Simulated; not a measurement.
# KBr (model cell, started as wurtzite): phonon inputs changed

Aim: a phonon run on KBr (model cell, started as wurtzite) at the usual settings, then tests of other inputs against it.

Calculated with an electronic-structure code; DFT LDA, scalar-relativistic, plane waves, PAW.

This is a report of a sequence of runs, with most program output left out.

The structure was built from a prototype and need not be the compound's stable phase.

**1. The structure**

The structure is hexagonal, space group P6_3/mmc (No. 194). The conventional cell has a = 5.423 Å, b = 5.423 Å, c = 6.323 Å, α = 90.00°, β = 90.00°, γ = 120.00°. K has 5 Br at 3.13 to 3.16 Å nearest. Br has 5 K at 3.13 to 3.16 Å nearest. Farther neighbours and most contacts between anions are not listed.

**2. Zone-centre response**

The cell comes from relaxations at this level that are not shown. The zone centre comes first: it holds the modes that light can see, as far as symmetry allows. The response to a homogeneous field gives the Born charges and the dielectric tensor, and its change with displacement the Raman tensors.

File input.yaml:

```yaml
crystal:
  lattice:
    - [5.4233284678, -3.0537e-06, 0.0]
    - [-2.7116615893, 4.696741753, 0.0]
    - [0.0, 0.0, 6.3228290856]
  atoms:
    - { symbol: K, position: [0.3333333333, 0.6666666667, -0.0625] }
    - { symbol: K, position: [0.6666666667, 0.3333333333, 0.4375] }
    - { symbol: Br, position: [0.3333333333, 0.6666666667, 0.4375] }
    - { symbol: Br, position: [0.6666666667, 0.3333333333, 0.9375] }
kpoints:
  mp_grid: { grid: [6, 6, 4] }
hamiltonian:
  xc: lda
scf:
  occupations: { method: fixed }
output:
  eigenvalues: true
phonons:
  method: dfpt
  dielectric: true
  rigid_motions: translations
  raman: true
```

Run with:

```console
> dft run input.yaml --threads 4 --pin off --max-ram 7168MiB --backend cpu --events-out ev --progress --plain --runs-dir out
```

It took 67 s on 4 threads of Intel Xeon Platinum 8488C (Sapphire Rapids), shared host; peak memory 1.5 GiB.

Numbers from this step:

| Item | Value |
| --- | --- |
| gap on the k-mesh | 3.994 eV |
| volume per atom | 40.26 Å³ |
| sum-rule residual before enforcement | 6.11e-5 eV/Å² |
| miss of the charge sum rule | 6.40e-4 e |
| estimated error of the dielectric tensor | 0.006023 |
| estimated error of the Born charges | 0.01018 e |
| point group | 6/mmm |
| highest optical mode at the zone centre (no LO-TO term) | 146.7 cm⁻¹ |
| lowest optical zone-centre mode | 40.82 cm⁻¹ |
| mean high-frequency dielectric constant | 2.336 |
| largest Born charge (third of the trace) | 1.035 e |
| mean static dielectric constant | 3.735 |
| top of the zone-centre spectrum with the field | 175.5 cm⁻¹ |

Without the LO-TO term. Patterns of degenerate modes are one choice out of their space. Modes at Γ, with each element's share of the kinetic energy:

```
mode  frequency (cm⁻¹)  symmetry  K %  Br %
   1               0.0  acoustic   33    67
   2               0.0  acoustic   33    67
   3               0.0  acoustic   33    67
   4              40.8       E2g   29    71
   5              40.8       E2g   29    71
   6              65.2       B1g   24    76
   7             132.5       E1u   67    33
   8             132.5       E1u   67    33
   9             134.2       E2g   71    29
  10             134.2       E2g   71    29
  11             136.1       A2u   67    33
  12             146.7       B1g   76    24
```

Displacements in mode 4 (40.8 cm⁻¹), the largest set to 1:
```
K1   0.00  0.91  0.00
K2   0.00 -0.91  0.00
Br3  0.00 -1.00  0.00
Br4  0.00  1.00  0.00
```

Displacements in mode 12 (146.7 cm⁻¹), the largest set to 1:
```
K1   0.00  0.00  1.00
K2   0.00  0.00 -1.00
Br3  0.00  0.00 -0.39
Br4  0.00  0.00  0.39
```

Before it was imposed, the acoustic sum rule was missed by 6.1e-5 eV/Å² and the charge sum rule by 6.4e-4 e. Small misses are needed for a sound result but don't prove that mesh and cutoff are converged. The lowest optical mode is real, 40.8 cm⁻¹.

**3. The dispersion**

The mesh has a single point along some directions, so zone-edge points there are not solved. Linear response on a 2×2×1 q mesh gives force constants as far as a supercell of that size would, and the tensors from the zone-centre run are typed in so that the long-range dipole term is interpolated apart.

input.yaml, the sections that differ from step 2:

```yaml
phonons:
  method: dfpt
  qmesh: [2, 2, 1]
  temperatures: { t_max: 1000, t_step: 50 }
  qpath:
    path:
      - [[0.0, 0.0, 0.0], [0.5, 0.0, 0.0], [0.33333333, 0.33333333, 0.0], [0.0, 0.0, 0.0], [0.0, 0.0, 0.5], [0.5, 0.0, 0.5], [0.33333333, 0.33333333, 0.5], [0.0, 0.0, 0.5]]
      - [[0.5, 0.0, 0.5], [0.5, 0.0, 0.0]]
      - [[0.33333333, 0.33333333, 0.5], [0.33333333, 0.33333333, 0.0]]
    npoints: 10
  non_analytic_term:
    high_frequency_dielectric_tensor: [[2.2843, 0.0, 0.0], [0.0, 2.2843, 0.0], [0.0, 0.0, 2.4404]]
    born_effective_charges:
      - { species: K, tensor: [[0.9851, 0.0, 0.0], [0.0, 0.9851, 0.0], [0.0, 0.0, 1.1357]] }
      - { species: K, tensor: [[0.9851, 0.0, 0.0], [0.0, 0.9851, 0.0], [0.0, 0.0, 1.1357]] }
      - { species: Br, tensor: [[-0.9851, 0.0, 0.0], [0.0, -0.9851, 0.0], [0.0, 0.0, -1.1357]] }
      - { species: Br, tensor: [[-0.9851, 0.0, 0.0], [0.0, -0.9851, 0.0], [0.0, 0.0, -1.1357]] }
    source: "zone-centre run at this cell"
# crystal, kpoints, hamiltonian, scf, output: as in step 2
```

Elapsed: 28 s, on 4 threads; peak memory 0.9 GiB; 1.7 min of CPU time.

This step gave:

| Property | Result |
| --- | --- |
| sum-rule residual before enforcement | 1.28e-5 eV/Å² |
| lowest mode on the q mesh (acoustic modes at Γ apart) | 9.05 cm⁻¹ |
| highest frequency at a solved wavevector (no LO-TO term at Γ) | 146.7 cm⁻¹ |

Frequencies (cm⁻¹) solved at each irreducible wavevector; negative means imaginary. Frequencies by wavevector, by row:

```
q in reciprocal lattice units  star  mode 1  mode 2  mode 3  mode 4  mode 10  mode 11  mode 12
                        0 0 0     1       0       0       0    40.8    134.2    136.1    146.7
                     0 -0.5 0     3     9.1    37.1    49.9    51.4    134.9    139.5      143
```

Symmetry leaves 2 wavevectors to solve. The lowest mode among them, the acoustic zeros apart, lies at q = (0, -0.5, 0) and is real, 9.1 cm⁻¹.

**4. Test: a supercell key**

The change under test: a supercell key. Against the base run the input also has no typed dielectric and Born tensors, no q mesh and a cap on SCF iterations.

input.yaml, the sections that differ from step 3:

```yaml
scf:
  occupations: { method: fixed }
  max_iter: 80
phonons:
  method: dfpt
  supercell: [2, 2, 2]
# crystal, kpoints, hamiltonian, output: as in step 3
```

Wall time 0.03 s (4 threads); peak memory 0.042 GiB.

The program refused the input before any cycle.

The program's message: “Error: invalid value for `phonons.supercell`: set with method: dfpt — a finite-displacement knob: the key is read under method: fd alone, which displaces atoms in that supercell; dfpt displaces nothin …”

The fault put into the input: a supercell asked of linear response.

**5. Test: a typed displacement of 0.03 Å**

The change under test: a typed displacement of 0.03 Å. A short step drowns in force noise and a long one picks up anharmonic terms. Against the base run the input also has finite displacements, to which this key belongs, in place of linear response, in the unit cell and no typed dielectric and Born tensors.

Changes to input.yaml since step 4:

```diff
@@ -16,3 +16,2 @@
   occupations: { method: fixed }
-  max_iter: 80
 output:
@@ -20,3 +19,4 @@
 phonons:
-  method: dfpt
-  supercell: [2, 2, 2]
+  method: fd
+  supercell: [1, 1, 1]
+  amplitude: 0.03
```

The job ended after 6.3 s (4 threads; peak memory 0.53 GiB; 24 s of CPU time).

This step gave:

* sum-rule residual before enforcement: 2.34e-4 eV/Å²
* lowest optical zone-centre mode: 40.78 cm⁻¹

Without the LO-TO term. Patterns of degenerate modes are one choice out of their space. The modes at Γ (shares of kinetic energy by element, %):

```
mode  frequency (cm⁻¹)  symmetry  K %  Br %
   1               0.0  acoustic   33    67
   2               0.0  acoustic   33    67
   3               0.0  acoustic   33    67
   4              40.8       E2g   29    71
   5              40.8       E2g   29    71
   6              65.1       B1g   24    76
   7             132.5       E1u   67    33
   8             132.5       E1u   67    33
   9             134.3       E2g   71    29
  10             134.3       E2g   71    29
  11             136.1       A2u   67    33
  12             146.7       B1g   76    24
```

With finite displacements and a typed displacement of 0.03 Å in place of linear response, the modes at Γ move by up to 0.1 cm⁻¹.

**6. Test: Gaussian smearing 0.01 eV**

The change under test: Gaussian smearing 0.01 eV. Smearing changes how the states near the Fermi level or the gap screen a displacement. Against the base run the input also has no typed dielectric and Born tensors.

input.yaml, the sections that differ from step 5:

```yaml
scf:
  occupations: { method: gaussian, width: 0.01 }
phonons:
  method: dfpt
  qmesh: [2, 2, 1]
  temperatures: { t_max: 1000, t_step: 50 }
  qpath:
    path:
      - [[0.0, 0.0, 0.0], [0.5, 0.0, 0.0], [0.33333333, 0.33333333, 0.0], [0.0, 0.0, 0.0], [0.0, 0.0, 0.5], [0.5, 0.0, 0.5], [0.33333333, 0.33333333, 0.5], [0.0, 0.0, 0.5]]
      - [[0.5, 0.0, 0.5], [0.5, 0.0, 0.0]]
      - [[0.33333333, 0.33333333, 0.5], [0.33333333, 0.33333333, 0.0]]
    npoints: 10
# crystal, kpoints, hamiltonian, output: as in step 5
```

Wall time 27 s (4 threads); peak memory 0.9 GiB; 1.7 min of CPU time.

This step gave:

| Item | Value |
| --- | --- |
| sum-rule residual before enforcement | 1.26e-5 eV/Å² |
| lowest optical zone-centre mode | 40.82 cm⁻¹ |

Frequencies (cm⁻¹) solved at each irreducible wavevector; negative means imaginary. Frequencies by wavevector, by row:

```
q in reciprocal lattice units  star  mode 1  mode 2  mode 3  mode 4  mode 10  mode 11  mode 12
                        0 0 0     1       0       0       0    40.8    134.2    136.1    146.7
                     0 -0.5 0     3     9.1    37.1    49.9    51.4    134.9    139.5      143
```

Without the LO-TO term. Patterns of degenerate modes are one choice out of their space. The modes at Γ (shares of kinetic energy by element, %):

(Unchanged from step 2.)

With Gaussian smearing 0.01 eV the modes on the same q mesh, paired by rank, move by less than 0.1 cm⁻¹. The gap is many times the width, so the smearing changes the occupations by next to nothing.

**7. What came out**

```yaml
highest_optical_mode_at_the_zone_centre_no_lo_to_term_base: 147 cm⁻¹
lowest_optical_zone_centre_mode_base: 40.8 cm⁻¹
highest_optical_mode_at_the_zone_centre_no_lo_to_term_a_typed_displacement_of_0p03_a: 147 cm⁻¹
lowest_optical_zone_centre_mode_a_typed_displacement_of_0p03_a: 40.8 cm⁻¹
highest_optical_mode_at_the_zone_centre_no_lo_to_term_gaussian_smearing_0p01_ev: 147 cm⁻¹
lowest_optical_zone_centre_mode_gaussian_smearing_0p01_ev: 40.8 cm⁻¹
```

In words: With a supercell key the run was refused at the start: a supercell asked of linear response. With finite displacements and a typed displacement of 0.03 Å in place of linear response, the modes at Γ move by up to 0.1 cm⁻¹. With Gaussian smearing 0.01 eV the modes on the same q mesh, paired by rank, move by less than 0.1 cm⁻¹. The gap is many times the width, so the smearing changes the occupations by next to nothing. The q mesh is too sparse to interpolate, so only the solved wavevectors are given. The relaxed cell left the space group of the starting entry, even within 0.1 Å, so it may not be the phase that the entry, or a measurement on it, describes. The program warns that the interpolation holds no quadrupole term, so branches close to Γ can be off in this crystal. The starting cell was built on a prototype and not taken from a measurement, so the phase need not exist. These are harmonic frequencies at zero temperature: anharmonic shifts, linewidths and thermal expansion are left out.

[Logs are printed without paths, hosts, clocks, repeated set-up lines and the standing remarks that a program may print on its own settings, such as how far it seeks lower states.]

[Hosts, paths, dates, database ids (printed as entryN), source tags and the programs' standing remarks are cut or masked in the printed files.]
